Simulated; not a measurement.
**SiPb (model cell, started as rocksalt type): from the cell to its phonons**

Wanted: phonon frequencies of SiPb (model cell, started as rocksalt type) and what follows from them.

Calculated with an electronic-structure code; DFT LDA, scalar-relativistic, plane waves, PAW.

The structure was built from a prototype and need not be the compound's stable phase.

### Step 1. Starting point

Symmetry: Fm-3m, No. 225, cubic system. Conventional cell: a = 5.450 Å, b = 5.450 Å, c = 5.450 Å, α = 90.00°, β = 90.00°, γ = 90.00°. Nearest to Pb lie 6 Si at 2.73 Å. Si has 6 Pb at 2.73 Å nearest. Farther neighbours are not listed.

### Step 2. Rough relaxation

A rough relaxation comes first, because large forces or stress need no tight tolerances yet.

File input.yaml:

```yaml
crystal:
  lattice:
    - [0.0, 2.725, 2.725]
    - [2.725, 0.0, 2.725]
    - [2.725, 2.725, 0.0]
  atoms:
    - { symbol: Pb, position: [0.0, 0.0, 0.0] }
    - { symbol: Si, position: [0.5, 0.5, 0.5] }
kpoints:
  mp_grid: { grid: [6, 6, 6] }
hamiltonian:
  xc: lda
scf:
  occupations: { method: gaussian, width: 0.1 }
output:
  forces: true
  stress: true
  eigenvalues: true
relax:
  adjacent_minimum: "off"
  f_tol: 0.05
  max_steps: 80
  cell: { stress_tol: 0.5 }
```

Command:

```console
> dft run input.yaml --threads 4 --pin off --max-ram 7168MiB --backend cpu --events-out ev --progress --plain --runs-dir out
```

Numbers of over 12 decimals in the logs are rounded to 6 here.

What it wrote:

```text
The last accepted step is kept in <dir> (removed where the run ends without a failure and the disk answers)
Engine: dft, aarch64-unknown-linux-gnu
Pseudopotentials: kind: paw
Pseudopotential: Pb, paw, valence charge 14, recommended cutoff 420 eV (normal), Pb.paw
Pseudopotential: Si, paw, valence charge 4, recommended cutoff 420 eV (normal), Si.paw
Functional definition: SPW92
  exchange = slater_x
[...]
--- Relaxed structure (2 steps of the walk, 2 accepted, 1 SCFs on fresh bases) ---
  F+E_penalty+E_count = -12210.01723334 eV   max|allowed force component| = 4.417e-31 eV/Å   (the final SCF, on the basis selected at the relaxed cell)
  cell:  # Å, volume = 46.6816 Å³
    - [0, 2.857844, 2.857844]
    - [2.857844, 0, 2.857844]
    - [2.857844, 2.857844, 0]
  atoms:
    - { symbol: Pb, position: [0, 0, 0] }
    - { symbol: Si, position: [0.5, 0.5, 0.5] }
[key lines of the parts left out:]
SCF converged after 4 iterations
Free energy (F): -12210.017233 eV
Fermi energy:    9.758830 eV
P = ⅓ Tr σ = 0.4415 GPa (4.415 kbar)
```

Elapsed: 1.6 s, on 4 threads of Arm Neoverse N1, shared host; peak memory 0.3 GiB.

Relaxation path:

```
step  energy less that of the first step (eV)  largest force component (eV/Å)  pressure (GPa)  volume (Å³)
   1                                   0.0000                          0.0000           13.17        40.47
   2                                  -0.2336                          0.0000            0.41        46.68
  3*                                  -0.2354                          0.0000            0.44        46.68
```

Relaxation steps marked * repeat the geometry before them on a plane-wave basis chosen anew for their cell, so energy and pressure can jump there.

Forces are held to the 48 operations that the run works with; a distortion that breaks them can't arise in this run.

```
conventional cell, symmetrised  before  after   change
                         a (Å)   5.450  5.716   +4.9 %
                         b (Å)   5.450  5.716   +4.9 %
                         c (Å)   5.450  5.716   +4.9 %
              volume (Å³/atom)   20.23  23.34  +15.3 %
```

The relaxed structure:

```cif
data_structure
_symmetry_space_group_name_H-M 'P 1'
_symmetry_Int_Tables_number 1
_cell_length_a 4.0416
_cell_length_b 4.0416
_cell_length_c 4.0416
_cell_angle_alpha 60.000
_cell_angle_beta 60.000
_cell_angle_gamma 60.000
_cell_volume 46.68
loop_
_atom_site_label
_atom_site_type_symbol
_atom_site_fract_x
_atom_site_fract_y
_atom_site_fract_z
_atom_site_occupancy
Pb1 Pb 0.00000 0.00000 0.00000 1
Si2 Si 0.50000 0.50000 0.50000 1
```

This step gave:

| Property | Result |
| --- | --- |
| pressure | 0.4415 GPa |
| volume per atom | 23.34 Å³ |
| gap on the k-mesh | 0 eV |

In this step the volume went from 20.23 to 23.34 Å³/atom.

### Step 3. Relaxation

The cell and atoms are relaxed, since residual forces and stress would shift the frequencies.

File input.yaml:

```yaml
crystal:
  lattice:
    - [0.0, 2.85784375, 2.85784375]
    - [2.85784375, 0.0, 2.85784375]
    - [2.85784375, 2.85784375, 0.0]
  atoms:
    - { symbol: Pb, position: [0.0, 0.0, 0.0] }
    - { symbol: Si, position: [0.5, 0.5, 0.5] }
kpoints:
  mp_grid: { grid: [12, 12, 12] }
hamiltonian:
  xc: lda
scf:
  occupations: { method: gaussian, width: 0.1 }
output:
  forces: true
  stress: true
  eigenvalues: true
  write_density: true
  write_potential: true
  elf: true
  volumetric_format: npy
relax:
  adjacent_minimum: "off"
  f_tol: 0.005
  max_steps: 80
  cell: { stress_tol: 0.05 }
```

What it wrote:

```text
[...]
Crystal: 2 atoms, lattice volume = 46.682 Å³
Basis set: ecut = 420 eV, 941 PW (Γ)
Bands: 13, of which v1, the nominal top of the filled ones, is band 9 counted from 1 (8 counted from 0)
Symmetry: 48 space group operations
[...]
k-points: 72 of 1728
[...]
SCF iter   1: F=—  HF=-12210.039008 eV  |F-HF|=—  |Δ(HF+E_count)|=         —  Δρ=4.71e-3  dr2=5.33e-3  ethr=1.77e-3  ⟨swp⟩=6.0  Hψ=6029  notcnv=0
[...]
SCF iter   6: F=-12210.036652 eV  HF=-12210.036652 eV  |F-HF|=3.20e-9  |Δ(HF+E_count)|=   1.72e-8  Δρ=7.73e-6  dr2=2.29e-8  ethr=5.56e-10  ⟨swp⟩=11.1  Hψ=7260  notcnv=0
SCF 1 converged in 6 iterations: F = -12210.036652 eV  dr2 = 2.29e-8
[...]
relax step   1: F+E_penalty+E_count = -12210.03665237 eV  Δ(F+E_penalty+E_count) = +0.000e0 eV  max|allowed force component| = 7.067e-31 eV/Å  Δτ_max = 0.0000 Å  P = +0.102 GPa  Ω = 46.682 Å³  (6 SCF iters, dr2 threshold 1.00e-7 eV, accepted)
Crystal: 2 atoms, lattice volume = 46.807 Å³
[...]
SCF iter   4: F=-12210.036643 eV  HF=-12210.036643 eV  |F-HF|=2.69e-10  |Δ(HF+E_count)|=   4.53e-9  Δρ=3.60e-6  dr2=8.26e-9  ethr=1.44e-10  ⟨swp⟩=8.8  Hψ=5841  notcnv=0
SCF 2 converged in 4 iterations: F = -12210.036643 eV  dr2 = 8.26e-9
relax step   2: F+E_penalty+E_count = -12210.03664283 eV  Δ(F+E_penalty+E_count) = +9.538e-6 eV  max|allowed force component| = 5.670e-31 eV/Å  Δτ_max = 0.0000 Å  P = -0.072 GPa  Ω = 46.807 Å³  energy of the carried Pulay correction = -2.105e-5 eV  (4 SCF iters, dr2 threshold 2.60e-8 eV, accepted)
Crystal: 2 atoms, lattice volume = 46.755 Å³
[...]
SCF iter   3: F=-12210.036663 eV  HF=-12210.036663 eV  |F-HF|=9.68e-10  |Δ(HF+E_count)|=   8.51e-8  Δρ=4.31e-6  dr2=8.26e-9  ethr=7.24e-11  ⟨swp⟩=7.2  Hψ=6015  notcnv=0
SCF 3 converged in 3 iterations: F = -12210.036663 eV  dr2 = 8.26e-9
relax step   3: F+E_penalty+E_count = -12210.03666340 eV  Δ(F+E_penalty+E_count) = -2.057e-5 eV  max|allowed force component| = 3.353e-30 eV/Å  Δτ_max = 0.0000 Å  P = -0.000 GPa  Ω = 46.755 Å³  energy of the carried Pulay correction = -1.232e-5 eV  (3 SCF iters, dr2 threshold 1.30e-8 eV, accepted)
[...]
SCF iter   1: F=—  HF=-12210.036677 eV  |F-HF|=—  |Δ(HF+E_count)|=         —  Δρ=4.16e-6  dr2=7.40e-9  ethr=4.39e-7  ⟨swp⟩=3.2  Hψ=8496  notcnv=0
eigensolver tolerance schedule: the retry pair's looser diagonalisation over-reported the residual by 10681.06 of it (diagonalisation noise at an unbounded share of the residual, at the tolerance the schedule requests for it); recorded, not acted on — ethr = c·dr2/N_el stays at c = 1.0e-1
[...]
SCF iter   2: F=—  HF=-12210.036678 eV  |F-HF|=—  |Δ(HF+E_count)|=   7.13e-7  Δρ=3.02e-6  dr2=4.21e-9  ethr=4.11e-11  ⟨swp⟩=3.0  Hψ=2024  notcnv=0
[...]
SCF iter   5: F=-12210.036678 eV  HF=-12210.036678 eV  |F-HF|=1.27e-11  |Δ(HF+E_count)|=  4.37e-11  Δρ=1.76e-7  dr2=1.10e-11  ethr=1.00e-12  ⟨swp⟩=5.8  Hψ=5123  notcnv=0
SCF 4 converged in 5 iterations: F = -12210.036678 eV  dr2 = 1.10e-11
relax step   4: F+E_penalty+E_count = -12210.03667773 eV  Δ(F+E_penalty+E_count) = -1.432e-5 eV  max|allowed force component| = 2.761e-30 eV/Å  Δτ_max = 0.0000 Å  P = +0.000 GPa  Ω = 46.755 Å³  stress off target by 9.36e-5 GPa  SCF on the basis re-selected at this cell (its energy is not comparable with the rows above)  (5 SCF iters)
[...]
SCF converged after 5 iterations
Free energy (F): -12210.036678 eV
[...]
Internal energy: -12210.031626 eV  (E = F + TS)
E sigma→0 (E₀):  -12210.034152 eV
Entropy (-TS):   -0.005051 eV (-2.526 meV/atom)
Fermi energy:    9.678996 eV
[...]
--- Stress (GPa, compression-positive) ---
        0.000094       0.000000       0.000000
        0.000000       0.000094       0.000000
        0.000000       0.000000       0.000094
  P = ⅓ Tr σ = 0.0001 GPa (0.001 kbar)
--- Band table (eV; the first three rows and the last of 72) ---
  k-point 0: bands = [... 5 lower, -2.5845, 8.7858, 9.7852, 9.7852, 9.7852, 15.9244, 15.9244, 15.9244]
  k-point 1: bands = [... 5 lower, -2.4890, 7.8177, 9.8005, 9.8005, 10.5216, 15.1818, 15.3699, 15.3699]
  k-point 2: bands = [... 5 lower, -2.2027, 6.3800, 9.8559, 9.8559, 11.2501, 14.3285, 14.3285, 14.3435]
  k-point 71: bands = [... 5 lower, 1.3778, 2.8943, 5.5829, 5.5829, 11.7894, 12.7289, 15.9209, 15.9209]
--- Relaxed structure (3 steps of the walk, 3 accepted, 1 SCFs on fresh bases) ---
[...]
cell:  # Å, volume = 46.7552 Å³
    - [0, 2.859345, 2.859345]
    - [2.859345, 0, 2.859345]
    - [2.859345, 2.859345, 0]
  atoms:
    - { symbol: Pb, position: [0, 0, 0] }
    - { symbol: Si, position: [0.500000, 0.500000, 0.500000] }
```

It took 6.7 s on 4 threads; peak memory 0.37 GiB.

Little changed from the start: no atom moved by 0.005 Å and no cell edge by 0.1 %.

This step gave:

| Property | Result |
| --- | --- |
| pressure | 9.36e-5 GPa |
| volume per atom | 23.38 Å³ |

ELF in the ac plane of the conventional cell at fractional y = 0.000, with atoms of Pb and Si within 0.2 Å of it. It is the smooth field of the valence electrons, not physical close to the nuclei.

Ten even steps from '0' (0.01) to '9' (0.76), each cell a mean:
```
0244698667985430
3444589889964443
4443358999743344
5532235676422345
8753234444322468
9985344444434799
6897544213446997
7698543001447986
6798543002446986
8996444334445898
9974334444433589
7642234555322356
4432246887532344
4443479999853444
1344699768975442
0144798676985430
```
Columns run along a (5.7 Å), rows up along c (5.7 Å), edges of the conventional cell, whose origin can differ from the input's. Atoms in or near the plane, at fractional coordinates: Pb at (0.00, 0.00), Pb at (0.50, 0.50), Si at (0.50, 0.00), Si at (0.00, 0.50).

Electrostatic potential energy in the ac plane of the conventional cell at fractional y = 0.000, with atoms of Pb and Si within 0.2 Å of it. With pseudopotentials it is smooth inside the atoms' cores, unlike the true potential.

Ten even steps from '_' (-50 eV) to '@' (12 eV), each cell a mean:
```
==--==%%@@%%==____::**@@@@**--==
----**@@@@@@##==--++%%@@@@%%==--
**##@@@@@@@@@@%%%%%%@@@@@@@@%%**
@@@@@@@@@@@@@@@@@@@@@@@@@@@@@@@@
@@@@@@@@@@@@@@%%%%%%@@@@@@@@@@@@
**##@@@@@@@@**====++%%@@@@@@%%**
..--##@@@@##--------++%%@@%%++::
__..**@@@@**--==++--==%%@@%%--__
__::**@@@@**--====--==%%@@%%==__
--++%%@@@@%%==------**@@@@@@##==
%%%%@@@@@@@@%%****##@@@@@@@@@@%%
@@@@@@@@@@@@@@@@@@@@@@@@@@@@@@@@
%%%%@@@@@@@@@@@@@@@@@@@@@@@@@@%%
==++%%@@@@@@%%****##@@@@@@@@**==
----++%%@@%%++::..--##@@@@##----
++--==%%@@%%--____..**@@@@**--==
```
Columns run along a (5.7 Å; values clipped at the 3rd and 97th percentile), rows up along c (5.7 Å), edges of the conventional cell, whose origin can differ from the input's. Atoms in or near the plane, at fractional coordinates: Pb at (0.00, 0.00), Pb at (0.50, 0.50), Si at (0.50, 0.00), Si at (0.00, 0.50).

Valence density in the ac plane of the conventional cell at fractional y = 0.000, with atoms of Pb and Si within 0.2 Å of it. It is the smooth field of the valence electrons, not physical close to the nuclei.

Values in units of 1e0 e/Å³, 16 rows by 16 columns, each cell a mean:
```
7.4 4.2 1.3 0.4 0.3 0.3 0.4 0.2 0.1 0.3 0.4 0.3 0.3 0.7 2.6 6.2
3.0 1.8 0.7 0.3 0.2 0.2 0.3 0.4 0.4 0.4 0.3 0.2 0.2 0.4 1.2 2.6
0.8 0.6 0.3 0.2 0.1 0.2 0.2 0.3 0.4 0.3 0.2 0.1 0.1 0.2 0.4 0.7
0.3 0.3 0.2 0.1 0.1 0.1 0.2 0.3 0.3 0.2 0.2 0.1 0.1 0.1 0.2 0.3
0.3 0.2 0.2 0.1 0.1 0.2 0.3 0.4 0.5 0.3 0.2 0.1 0.1 0.1 0.2 0.3
0.4 0.3 0.2 0.2 0.2 0.3 0.7 1.3 1.5 1.0 0.4 0.2 0.2 0.2 0.3 0.4
0.3 0.4 0.3 0.2 0.3 0.6 1.8 4.2 5.0 2.9 1.0 0.3 0.2 0.3 0.4 0.3
0.1 0.3 0.4 0.3 0.3 0.8 3.0 7.4 9.0 5.0 1.5 0.5 0.3 0.4 0.4 0.1
0.1 0.3 0.4 0.3 0.3 0.7 2.6 6.2 7.4 4.2 1.3 0.4 0.3 0.3 0.4 0.2
0.4 0.4 0.3 0.2 0.2 0.4 1.2 2.6 3.0 1.8 0.7 0.3 0.2 0.2 0.3 0.4
0.4 0.3 0.2 0.1 0.1 0.2 0.4 0.7 0.8 0.6 0.3 0.2 0.1 0.2 0.2 0.3
0.3 0.2 0.2 0.1 0.1 0.1 0.2 0.3 0.3 0.3 0.2 0.1 0.1 0.1 0.2 0.3
0.5 0.3 0.2 0.1 0.1 0.1 0.2 0.3 0.3 0.2 0.2 0.1 0.1 0.2 0.3 0.4
1.5 1.0 0.4 0.2 0.2 0.2 0.3 0.4 0.4 0.3 0.2 0.2 0.2 0.3 0.7 1.3
5.0 2.9 1.0 0.3 0.2 0.3 0.4 0.3 0.3 0.4 0.3 0.2 0.3 0.6 1.8 4.2
9.0 5.0 1.5 0.5 0.3 0.4 0.4 0.1 0.1 0.3 0.4 0.3 0.3 0.8 3.0 7.4
```
Columns run along a (5.7 Å), rows up along c (5.7 Å), edges of the conventional cell, whose origin can differ from the input's. Atoms in or near the plane, at fractional coordinates: Pb at (0.00, 0.00), Pb at (0.50, 0.50), Si at (0.50, 0.00), Si at (0.00, 0.50).

In this step the volume went from 23.34 to 23.38 Å³/atom.

### Step 4. Relaxing to small forces for the phonons

Phonons need a cell at rest on their own settings, so the relaxation is repeated with tight tolerances on forces and stress on the k mesh and occupations of the first response run.

File input.yaml:

```yaml
crystal:
  lattice:
    - [0.0, 2.8593449547, 2.8593449547]
    - [2.8593449547, 0.0, 2.8593449547]
    - [2.8593449547, 2.8593449547, 0.0]
  atoms:
    - { symbol: Pb, position: [0.0, 0.0, 0.0] }
    - { symbol: Si, position: [0.5, 0.5, 0.5] }
kpoints:
  mp_grid: { grid: [12, 12, 12] }
hamiltonian:
  xc: lda
scf:
  occupations: { method: methfessel_paxton, width: 0.15 }
output:
  forces: true
  stress: true
  eigenvalues: true
relax:
  adjacent_minimum: "off"
  f_tol: 0.001
  max_steps: 60
  cell: { stress_tol: 0.01 }
```

What it wrote:

```text
[...]
Crystal: 2 atoms, lattice volume = 46.755 Å³
Basis set: ecut = 420 eV, 941 PW (Γ)
Bands: 13, of which v1, the nominal top of the filled ones, is band 9 counted from 1 (8 counted from 0)
Symmetry: 48 space group operations
[...]
k-points: 72 of 1728
[...]
k-point 71: bands = [... 5 lower, 1.3816, 2.8979, 5.5856, 5.5856, 11.7944, 12.7342, 15.9253, 15.9253]
--- Relaxed structure (2 steps of the walk, 2 accepted, 1 SCFs on fresh bases) ---
[...]
cell:  # Å, volume = 46.7411 Å³
    - [0, 2.859058, 2.859058]
    - [2.859058, 0, 2.859058]
    - [2.859058, 2.859058, 0]
  atoms:
    - { symbol: Pb, position: [0, 0, 0] }
    - { symbol: Si, position: [0.5, 0.5, 0.5] }
[key lines of the parts left out:]
SCF converged after 7 iterations
Free energy (F): -12210.033880 eV
Fermi energy:    9.685906 eV
P = ⅓ Tr σ = 0.0081 GPa (0.081 kbar)
```

The job ended after 6.4 s (4 threads; peak memory 0.37 GiB).

Little changed from the start: no atom moved by 0.005 Å and no cell edge by 0.1 %.

This step gave:

| Item | Value |
| --- | --- |
| pressure | 0.008091 GPa |
| volume per atom | 23.37 Å³ |

The forces vanish by symmetry and the pressure is 0.008 GPa, within the tolerances set. The cell now holds 23.37 Å³/atom.

### Step 5. Linear response at the zone centre

The zone centre comes first: it holds the modes that light can see, as far as symmetry allows. No field response is asked, since the mesh shows no gap.

input.yaml, the sections that differ from step 4:

```yaml
crystal:
  lattice:
    - [0.0, 2.8590582707, 2.8590582707]
    - [2.8590582707, 0.0, 2.8590582707]
    - [2.8590582707, 2.8590582707, 0.0]
  atoms:
    - { symbol: Pb, position: [0.0, 0.0, 0.0] }
    - { symbol: Si, position: [0.5, 0.5, 0.5] }
output:
  eigenvalues: true
phonons:
  method: dfpt
# kpoints, hamiltonian, scf: as in step 4
# relax: removed
```

What it wrote:

```text
[...]
Crystal: 2 atoms, lattice volume = 46.741 Å³
Basis set: ecut = 420 eV, 941 PW (Γ), exchange–correlation on 60×60×60 points (8 copies of the dense FFT grid, shifted against one another)
Bands: 13, of which v1, the nominal top of the filled ones, is band 9 counted from 1 (8 counted from 0)
Symmetry: 48 space group operations
k-points: 163 of 1728 (irreducible under 8 space group operations, time reversal used)
[...]
SCF iter   1: F=—  HF=-12210.036156 eV  |F-HF|=—  |Δ(HF+E_count)|=         —  Δρ=4.69e-3  dr2=5.29e-3  ethr=1.77e-3  ⟨swp⟩=5.8  Hψ=13391  notcnv=0
[...]
SCF iter  10: F=-12210.033880 eV  HF=-12210.033880 eV  |F-HF|=3.64e-12  |Δ(HF+E_count)|=  5.46e-12  S|Δr|=    0.00e0  Δρ=9.60e-9  dr2=2.98e-14  ethr=1.00e-12  ⟨swp⟩=6.4  Hψ=10005  notcnv=0
SCF 1 converged in 10 iterations: F = -12210.033880 eV  dr2 = 2.98e-14
[...]
DFPT response loops at Γ: preconditioner auto → Kerker (q_TF=auto, 2.327 Å⁻¹) (partly filled bands, converged f_vac=0.000); β = 1.00, the filter's whole step (`scf.mixing.beta` (0.50) is not read by the response loops under this deck's `scf.mixing.preconditioner`; to damp them name `kerker` or `kerker_dos`, under which they read `scf.mixing.beta`, and type it under 1.00, their step now; both keys bind the ground state too); Broyden in place of MSR1
SCF converged after 10 iterations
[...]
Free energy (F): -12210.033880 eV
[...]
Internal energy: -12210.034442 eV  (E = F + TS)
E sigma→0 (E₀):  -12210.034021 eV
Entropy (-TS):   0.000562 eV (0.281 meV/atom)
Fermi energy:    9.685906 eV
[...]
--- Band table (eV; the first three rows and the last of 163) ---
  k-point 0: bands = [... 5 lower, -2.5826, 8.7926, 9.7892, 9.7892, 9.7892, 15.9288, 15.9288, 15.9288]
  k-point 1: bands = [... 5 lower, -2.4871, 7.8232, 9.8045, 9.8045, 10.5269, 15.1867, 15.3752, 15.3752]
  k-point 2: bands = [... 5 lower, -2.2007, 6.3847, 9.8599, 9.8599, 11.2558, 14.3336, 14.3336, 14.3484]
  k-point 162: bands = [... 5 lower, 1.3816, 2.8979, 5.5856, 5.5856, 11.7944, 12.7342, 15.9253, 15.9253]
--- Phonons (Γ-DFPT): 2 representative perturbations + reference, on 163 of 1728 k-points (Σ response iterations 7) ---
  k mesh reduced under 8 symmetry operations, with k and −k counted as one. Each operation leaves every solved perturbation unchanged. A smaller set is not used because it would not reduce the number of displacements times k-points to solve
  ASR residual: 6.566e-6 → 0.000e0 eV/Å²; symmetrization residual: 7.157e-8 eV/Å²
  ASR residual per site (eV/Å²): 1.96e-6 6.57e-6
  Γ frequencies (cm⁻¹): 0.00 0.00 0.00 194.80 194.80 194.80
  non-analytic LO–TO correction: not included (Born effective charges unavailable; polar crystals: no LO–TO splitting at Γ)
```

Elapsed: 16 s, on 4 threads; peak memory 0.59 GiB.

Numbers from this step:

```
sum-rule residual before enforcement                    : 6.57e-6 eV/Å²
point group                                             : m-3m
highest optical mode at the zone centre (no LO-TO term) : 194.8 cm⁻¹
lowest optical zone-centre mode                         : 194.8 cm⁻¹
```

Patterns of degenerate modes are one choice out of their space. The modes at Γ (shares of kinetic energy by element, %):

```
mode  frequency (cm⁻¹)  symmetry  Pb %  Si %
   1               0.0  acoustic    88    12
   2               0.0  acoustic    88    12
   3               0.0  acoustic    88    12
   4             194.8       T1u    12    88
   5             194.8       T1u    12    88
   6             194.8       T1u    12    88
```

Displacements in mode 5 (194.8 cm⁻¹), the largest set to 1:
```
Pb1  0.00 -0.14  0.04
Si2  0.00  1.00 -0.33
```

Before it was imposed, the acoustic sum rule was missed by 6.6e-6 eV/Å². Small misses are needed for a sound result but don't prove that mesh and cutoff are converged. The lowest optical mode is real, 195 cm⁻¹.

[end of part 1 of 2]

[Logs are printed without paths, hosts, clocks, repeated set-up lines and the standing remarks that a program may print on its own settings, such as how far it seeks lower states.]

[Hosts, paths, dates, database ids (printed as entryN), source tags and the programs' standing remarks are cut or masked in the printed files.]
